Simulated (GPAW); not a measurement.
## 1T-PbSSe monolayer: work function by functional and basis

Wanted: work functions and dipole of 1T-PbSSe monolayer, with the cost of each level.

Method: GPAW, PAW setups; layer in a repeated cell with vacuum, relaxation of atoms and in-plane cell, in the first sound run; inputs show where later runs differ, in GPAW 26.7.0.

### Step 1. Starting point

The cell holds 3 atoms: 1 Se, 1 Pb and 1 S. Cell: a = 3.521 Å, b = 3.521 Å, c = 16.759 Å, α = 90.0°, β = 90.0°, γ = 120.0°. Vacuum lies along c.

### Step 2. Relaxing the atoms

Forces are removed first; all later runs use this geometry.

Input file run.py:

```python
import json
import numpy as np
from ase import Atoms
from ase.filters import FrechetCellFilter
from ase.optimize import BFGS
from gpaw import GPAW, PW

slab = Atoms(
    ['Se', 'Pb', 'S'],
    positions=[
        [1.76030, 1.01631, 7.00000],
        [0.00000, 0.00000, 8.51315],
        [-0.00000, 2.03261, 9.75892]],
    cell=[[3.52059, 0.0, 0.0], [-1.7603, 3.04892, 0.0], [0.0, 0.0, 16.7589]],
    pbc=[True, True, True])

slab.calc = GPAW(mode=PW(600), xc='PBE', kpts={'size': (9, 9, 1), 'gamma': True},
                 occupations={'name': 'fermi-dirac', 'width': 0.05}, nbands='200%',
                 convergence={'density': 1e-05}, maxiter=200,
                 symmetry={'tolerance': 1e-3}, txt='slab.txt')
result = {}
# The in-plane cell is free; stress needs a cell that repeats along all three vectors
path = []
opt = BFGS(FrechetCellFilter(slab, mask=[1, 1, 0, 0, 0, 1]), maxstep=0.2)
opt.attach(lambda: path.append((slab.get_potential_energy(), slab.positions.tolist(), slab.get_forces().tolist())))
result['relaxed'] = bool(opt.run(fmax=0.02, steps=45))
result['path'] = path
result['cell'] = slab.cell.tolist()
print('in-plane lattice', slab.cell.cellpar().round(4)[[0, 1, 5]])
energy = slab.get_potential_energy()
fermi = slab.calc.get_fermi_level()
v = slab.calc.get_electrostatic_potential().mean((0, 1)) - fermi
n = slab.calc.get_pseudo_density().mean((0, 1))
L = slab.cell[2, 2]
z = np.arange(len(v)) * L / len(v)
low, high = slab.positions[:, 2].min(), slab.positions[:, 2].max()
below, above = np.interp([low - 4.8, high + 4.8], z, v)
slopes = [np.interp(x, z, np.gradient(v, z)) for x in (low - 4.8, high + 4.8)]
eps = np.array([[slab.calc.get_eigenvalues(k, s) for k in range(len(slab.calc.get_ibz_k_points()))]
                for s in range(slab.calc.get_number_of_spins())]) - fermi
top, bottom = eps[eps < 0].max(), eps[eps > 0].min()
dipole = slab.get_dipole_moment()[2]
print(f'energy {energy:.4f} eV, Fermi level {fermi:.4f} eV, dipole {dipole:.5f} e A')
print(f'potential 4.8 A off the faces, from the Fermi level: lower {below:.4f} eV, upper {above:.4f} eV')
print(f'slope of the potential there: lower {slopes[0]:.5f}, upper {slopes[1]:.5f} eV/A')
print(f'nearest levels on the mesh: {top:.4f} and {bottom:.4f} eV')
print('magnetic moment', round(slab.get_magnetic_moment(), 3))
result.update(energy=energy, fermi=fermi, dipole=dipole, below=below, above=above, slopes=slopes, edges=[top, bottom],
              z=z.tolist(), v=v.tolist(), n=n.tolist(), positions=slab.positions.tolist(),
              forces=slab.get_forces(apply_constraint=False).tolist(), moments=slab.get_magnetic_moments().tolist())
json.dump(result, open('result.json', 'w'))
```

On the command line:

```bash
$ OMP_NUM_THREADS=1 OPENBLAS_NUM_THREADS=1 python run.py
```

The program printed:

```text
Step          Energy          fmax
BFGS:    0       -8.875753        5.870629
BFGS:    1      -10.216273        3.430348
BFGS:    2      -11.203874        1.165790
BFGS:    3      -11.340741        0.450391
BFGS:    4      -11.359196        0.169495
BFGS:    5      -11.361292        0.181355
BFGS:    6      -11.363294        0.160344
BFGS:    7      -11.365519        0.161902
BFGS:    8      -11.367026        0.137623
BFGS:    9      -11.367952        0.127920
BFGS:   10      -11.368508        0.077832
BFGS:   11      -11.368769        0.025108
BFGS:   12      -11.368837        0.004690
in-plane lattice [  3.9226   3.9226 120.0001]
energy -11.3676 eV, Fermi level -2.2256 eV, dipole -0.03853 e A
potential 4.8 A off the faces, from the Fermi level: lower 6.0162 eV, upper 6.1397 eV
slope of the potential there: lower -0.03133, upper -0.03122 eV/A
nearest levels on the mesh: -0.1616 and 0.1630 eV
magnetic moment 0.0
```

Elapsed: 7.7 min, on 1 thread of Arm Neoverse V2, shared host; peak memory 0.4 GiB.

This step gave:

- dipole along the normal: -0.03853 e·Å
- levels nearest the Fermi level on the mesh: -0.1616, 0.1630 eV from the Fermi level

The electrostatic potential energy of an electron (without an applied field's), less the Fermi level, planar mean by z:

```
z (Å)  electrostatic potential energy of an electron (without an applied field's), less the Fermi level, planar mean (eV)
  0.0                                                                                                                6.08
  0.5                                                                                                                6.06
  1.0                                                                                                                6.05
  1.5                                                                                                                6.03
  2.0                                                                                                                6.02
  2.5                                                                                                                6.00
  3.0                                                                                                                5.98
  3.5                                                                                                                5.97
  4.0                                                                                                                5.94
  4.5                                                                                                                5.89
  5.0                                                                                                                5.73
  5.5                                                                                                                5.06
  6.0                                                                                                                2.20
  6.5                                                                                                               -7.49
  7.0                                                                                                               -10.5
  7.5                                                                                                               -2.74
  8.0                                                                                                               -8.07
  8.5                                                                                                               -16.1
  9.0                                                                                                               -7.27
  9.5                                                                                                               -4.12
 10.0                                                                                                               -10.6
 10.5                                                                                                              -0.698
 11.0                                                                                                                4.67
 11.5                                                                                                                5.90
 12.0                                                                                                                6.15
 12.5                                                                                                                6.20
 13.0                                                                                                                6.19
 13.5                                                                                                                6.18
 14.0                                                                                                                6.16
 14.5                                                                                                                6.15
 15.0                                                                                                                6.13
 15.5                                                                                                                6.12
 16.0                                                                                                                6.10
 16.5                                                                                                                6.09
```

Table of pseudo valence density, planar mean by z:

| z (Å) | pseudo valence density, planar mean (e/Å³) |
| --- | --- |
| 0.00 | 0 |
| 0.52 | 0 |
| 0.87 | 0 |
| 1.40 | 0 |
| 1.75 | 1.1e-6 |
| 2.27 | 2.5e-6 |
| 2.62 | 7.7e-6 |
| 3.14 | 3.9e-5 |
| 3.67 | 1.8e-4 |
| 4.02 | 5.0e-4 |
| 4.54 | 0.00237 |
| 4.89 | 0.00670 |
| 5.41 | 0.0318 |
| 5.76 | 0.0854 |
| 6.28 | 0.259 |
| 6.81 | 0.158 |
| 7.16 | 0.325 |
| 7.68 | 0.328 |
| 8.03 | 0.505 |
| 8.55 | 0.951 |
| 8.90 | 0.542 |
| 9.43 | 0.351 |
| 9.78 | 0.324 |
| 10.30 | 0.282 |
| 10.82 | 0.130 |
| 11.17 | 0.0489 |
| 11.70 | 0.00970 |
| 12.05 | 0.00328 |
| 12.57 | 6.6e-4 |
| 12.92 | 2.3e-4 |
| 13.44 | 4.7e-5 |
| 13.97 | 1.0e-5 |
| 14.31 | 3.8e-6 |
| 14.84 | 0 |
| 15.19 | 0 |
| 15.71 | 0 |
| 16.06 | 0 |
| 16.58 | 0 |

The relaxation lowered the energy of the cell by 2.49 eV (energies extrapolated to zero smearing; the optimiser's log prints free energies). The largest force left on a free atom is 0.0047 eV/Å.

### Step 3. The slab's potential

The work function is the vacuum plateau of the electrostatic potential less the Fermi level; a dipole layer lets the two faces have plateaus of their own.

This step: GPAW, PAW setups; slab in vacuum (GPAW 26.7.0).

The cell differs from the one that the last finished run ended in (c 16.759 → 17.209 Å).

run.py: that of step 2 with these lines changed.

```diff
@@ -3,4 +3,2 @@
 from ase import Atoms
-from ase.filters import FrechetCellFilter
-from ase.optimize import BFGS
 from gpaw import GPAW, PW
@@ -10,21 +8,14 @@
     positions=[
-        [1.76030, 1.01631, 7.00000],
-        [0.00000, 0.00000, 8.51315],
-        [-0.00000, 2.03261, 9.75892]],
-    cell=[[3.52059, 0.0, 0.0], [-1.7603, 3.04892, 0.0], [0.0, 0.0, 16.7589]],
-    pbc=[True, True, True])
+        [1.96132, 1.13237, 7.00000],
+        [-0.00000, 0.00000, 8.68540],
+        [0.00000, 2.26472, 10.20889]],
+    cell=[[3.92262, 0.0, 0.0], [-1.96131, 3.39709, 0.0], [0.0, 0.0, 17.2089]],
+    pbc=[True, True, False])
 
-slab.calc = GPAW(mode=PW(600), xc='PBE', kpts={'size': (9, 9, 1), 'gamma': True},
+slab.calc = GPAW(mode=PW(400), xc='PBE', kpts={'size': (9, 9, 1), 'gamma': True},
                  occupations={'name': 'fermi-dirac', 'width': 0.05}, nbands='200%',
                  convergence={'density': 1e-05}, maxiter=200,
+                 poissonsolver={'dipolelayer': 'xy'},
                  symmetry={'tolerance': 1e-3}, txt='slab.txt')
 result = {}
-# The in-plane cell is free; stress needs a cell that repeats along all three vectors
-path = []
-opt = BFGS(FrechetCellFilter(slab, mask=[1, 1, 0, 0, 0, 1]), maxstep=0.2)
-opt.attach(lambda: path.append((slab.get_potential_energy(), slab.positions.tolist(), slab.get_forces().tolist())))
-result['relaxed'] = bool(opt.run(fmax=0.02, steps=45))
-result['path'] = path
-result['cell'] = slab.cell.tolist()
-print('in-plane lattice', slab.cell.cellpar().round(4)[[0, 1, 5]])
 energy = slab.get_potential_energy()
```

The program printed:

```text
energy -11.2610 eV, Fermi level -2.3302 eV, dipole -0.02659 e A
potential 4.8 A off the faces, from the Fermi level: lower 5.9024 eV, upper 6.2641 eV
slope of the potential there: lower -0.00014, upper 0.00007 eV/A
nearest levels on the mesh: -0.1613 and 0.1625 eV
magnetic moment 0.0
```

The job ended after 20 s (1 thread; peak memory 0.2 GiB).

Numbers from this step:

```
dipole along the normal                    : -0.02659 e·Å
levels nearest the Fermi level on the mesh : -0.1613, 0.1625 eV from the Fermi level
upper work function                        : 6.264 eV
lower work function                        : 5.902 eV
```

The electrostatic potential energy of an electron (without an applied field's), less the Fermi level, planar mean by z:

```
z (Å)  electrostatic potential energy of an electron (without an applied field's), less the Fermi level, planar mean (eV)
  0.0                                                                                                                6.08
  0.5                                                                                                                5.90
  1.0                                                                                                                5.90
  1.5                                                                                                                5.90
  2.0                                                                                                                5.90
  2.5                                                                                                                5.90
  3.0                                                                                                                5.90
  3.5                                                                                                                5.90
  4.0                                                                                                                5.90
  4.5                                                                                                                5.88
  5.0                                                                                                                5.80
  5.5                                                                                                                5.44
  6.0                                                                                                                3.86
  6.5                                                                                                               -2.40
  7.0                                                                                                               -12.7
  7.5                                                                                                               -4.63
  8.0                                                                                                               -4.33
  8.5                                                                                                               -14.5
  9.0                                                                                                               -11.9
  9.5                                                                                                               -3.66
 10.0                                                                                                               -8.68
 10.5                                                                                                               -5.41
 11.0                                                                                                                3.27
 11.5                                                                                                                5.62
 12.0                                                                                                                6.13
 12.5                                                                                                                6.23
 13.0                                                                                                                6.26
 13.5                                                                                                                6.26
 14.0                                                                                                                6.26
 14.5                                                                                                                6.26
 15.0                                                                                                                6.26
 15.5                                                                                                                6.26
 16.0                                                                                                                6.26
 16.5                                                                                                                6.26
 17.0                                                                                                                6.19
```

The pseudo valence density, planar mean by z:

| z (Å) | pseudo valence density, planar mean (e/Å³) |
| --- | --- |
| 0.00 | 0 |
| 0.43 | 0 |
| 0.86 | 0 |
| 1.29 | 0 |
| 1.94 | 1.8e-6 |
| 2.37 | 3.5e-6 |
| 2.80 | 9.2e-6 |
| 3.23 | 2.9e-5 |
| 3.66 | 9.9e-5 |
| 4.09 | 3.5e-4 |
| 4.52 | 0.00122 |
| 4.95 | 0.00435 |
| 5.59 | 0.0296 |
| 6.02 | 0.0989 |
| 6.45 | 0.247 |
| 6.88 | 0.181 |
| 7.31 | 0.310 |
| 7.74 | 0.317 |
| 8.17 | 0.449 |
| 8.82 | 0.904 |
| 9.25 | 0.433 |
| 9.68 | 0.350 |
| 10.11 | 0.287 |
| 10.54 | 0.280 |
| 10.97 | 0.150 |
| 11.40 | 0.0458 |
| 12.05 | 0.00619 |
| 12.48 | 0.00163 |
| 12.91 | 4.4e-4 |
| 13.34 | 1.2e-4 |
| 13.77 | 3.2e-5 |
| 14.20 | 8.5e-6 |
| 14.63 | 2.3e-6 |
| 15.06 | 0 |
| 15.70 | 0 |
| 16.13 | 0 |
| 16.56 | 0 |
| 16.99 | 0 |

The potential is flat to 1.4e-4 eV/Å where it is read, so the vacuum is wide enough.

### Step 4. Self-consistent run: xc = "RPBE"

The same geometry under RPBE, to see how far the functional moves the levels against the vacuum.

run.py: that of step 3 with these lines changed.

```diff
@@ -14,3 +14,3 @@
 
-slab.calc = GPAW(mode=PW(400), xc='PBE', kpts={'size': (9, 9, 1), 'gamma': True},
+slab.calc = GPAW(mode=PW(400), xc='RPBE', kpts={'size': (9, 9, 1), 'gamma': True},
                  occupations={'name': 'fermi-dirac', 'width': 0.05}, nbands='200%',
```

The program printed:

```text
energy -10.3612 eV, Fermi level -2.2322 eV, dipole -0.02737 e A
potential 4.8 A off the faces, from the Fermi level: lower 5.8045 eV, upper 6.1768 eV
slope of the potential there: lower -0.00015, upper 0.00007 eV/A
nearest levels on the mesh: -0.1857 and 0.1871 eV
magnetic moment 0.0
```

Elapsed: 20 s, on 1 thread; peak memory 0.2 GiB.

This step gave:

* dipole along the normal: -0.02737 e·Å
* levels nearest the Fermi level on the mesh: -0.1857, 0.1871 eV from the Fermi level
* upper work function: 6.177 eV
* lower work function: 5.805 eV

Table of electrostatic potential energy of an electron (without an applied field's), less the Fermi level, planar mean by z:

```csv
z (Å),"electrostatic potential energy of an electron (without an applied field's), less the Fermi level, planar mean (eV)"
0.0,5.99
0.5,5.80
1.0,5.80
1.5,5.80
2.0,5.80
2.5,5.80
3.0,5.80
3.5,5.80
4.0,5.80
4.5,5.78
5.0,5.69
5.5,5.33
6.0,3.76
6.5,-2.50
7.0,-12.8
7.5,-4.74
8.0,-4.45
8.5,-14.6
9.0,-12.0
9.5,-3.78
10.0,-8.79
10.5,-5.51
11.0,3.18
11.5,5.53
12.0,6.03
12.5,6.15
13.0,6.17
13.5,6.18
14.0,6.18
14.5,6.18
15.0,6.18
15.5,6.18
16.0,6.18
16.5,6.18
17.0,6.10
```

Pseudo valence density, planar mean against z:

| z (Å) | pseudo valence density, planar mean (e/Å³) |
| --- | --- |
| 0.00 | 0 |
| 0.43 | 0 |
| 0.86 | 0 |
| 1.29 | 0 |
| 1.94 | 1.9e-6 |
| 2.37 | 3.8e-6 |
| 2.80 | 1.0e-5 |
| 3.23 | 3.2e-5 |
| 3.66 | 1.1e-4 |
| 4.09 | 3.7e-4 |
| 4.52 | 0.00126 |
| 4.95 | 0.00435 |
| 5.59 | 0.0294 |
| 6.02 | 0.0991 |
| 6.45 | 0.247 |
| 6.88 | 0.181 |
| 7.31 | 0.310 |
| 7.74 | 0.317 |
| 8.17 | 0.448 |
| 8.82 | 0.904 |
| 9.25 | 0.432 |
| 9.68 | 0.350 |
| 10.11 | 0.287 |
| 10.54 | 0.280 |
| 10.97 | 0.150 |
| 11.40 | 0.0457 |
| 12.05 | 0.00617 |
| 12.48 | 0.00168 |
| 12.91 | 4.6e-4 |
| 13.34 | 1.3e-4 |
| 13.77 | 3.5e-5 |
| 14.20 | 9.3e-6 |
| 14.63 | 2.5e-6 |
| 15.06 | 0 |
| 15.70 | 0 |
| 16.13 | 0 |
| 16.56 | 0 |
| 16.99 | 0 |

Force by atom:

```
atom  x (eV/Å)  y (eV/Å)  z (eV/Å)   size
 Se1     0.000     0.000    -0.164  0.164
 Pb2     0.000     0.000     0.014  0.014
  S3     0.000     0.000     0.151  0.151
```

The upper face's work function is 6.177 eV, against 6.264 eV in the first plane-wave PBE run at this geometry.

### Step 5. OptPBE vdW: xc = "optPBE-vdW"

The same geometry under optPBE-vdW, to see how far the functional moves the levels against the vacuum (the van der Waals functionals take revPBE setups).

run.py: that of step 4 with these lines changed.

```diff
@@ -14,3 +14,3 @@
 
-slab.calc = GPAW(mode=PW(400), xc='RPBE', kpts={'size': (9, 9, 1), 'gamma': True},
+slab.calc = GPAW(mode=PW(400), xc='optPBE-vdW', kpts={'size': (9, 9, 1), 'gamma': True},
                  occupations={'name': 'fermi-dirac', 'width': 0.05}, nbands='200%',
```

The program printed:

```text
energy -43.9193 eV, Fermi level -2.4832 eV, dipole -0.02762 e A
potential 4.8 A off the faces, from the Fermi level: lower 6.1098 eV, upper 6.4854 eV
slope of the potential there: lower -0.00017, upper 0.00009 eV/A
nearest levels on the mesh: -0.1623 and 0.1635 eV
magnetic moment 0.0
```

Elapsed: 27 s, on 1 thread; peak memory 0.37 GiB.

Numbers from this step:

* dipole along the normal: -0.02762 e·Å
* levels nearest the Fermi level on the mesh: -0.1623, 0.1635 eV from the Fermi level
* upper work function: 6.485 eV
* lower work function: 6.110 eV

The upper face's work function is 6.485 eV, against 6.264 eV in the first plane-wave PBE run at this geometry.

(Continued in part 2 of 2.)

[Logs are printed without paths, hosts, clocks, repeated set-up lines and the standing remarks that a program may print on its own settings, such as how far it seeks lower states.]

[Hosts, paths, dates, database ids (printed as entryN), source tags and the programs' standing remarks are cut or masked in the printed files.]
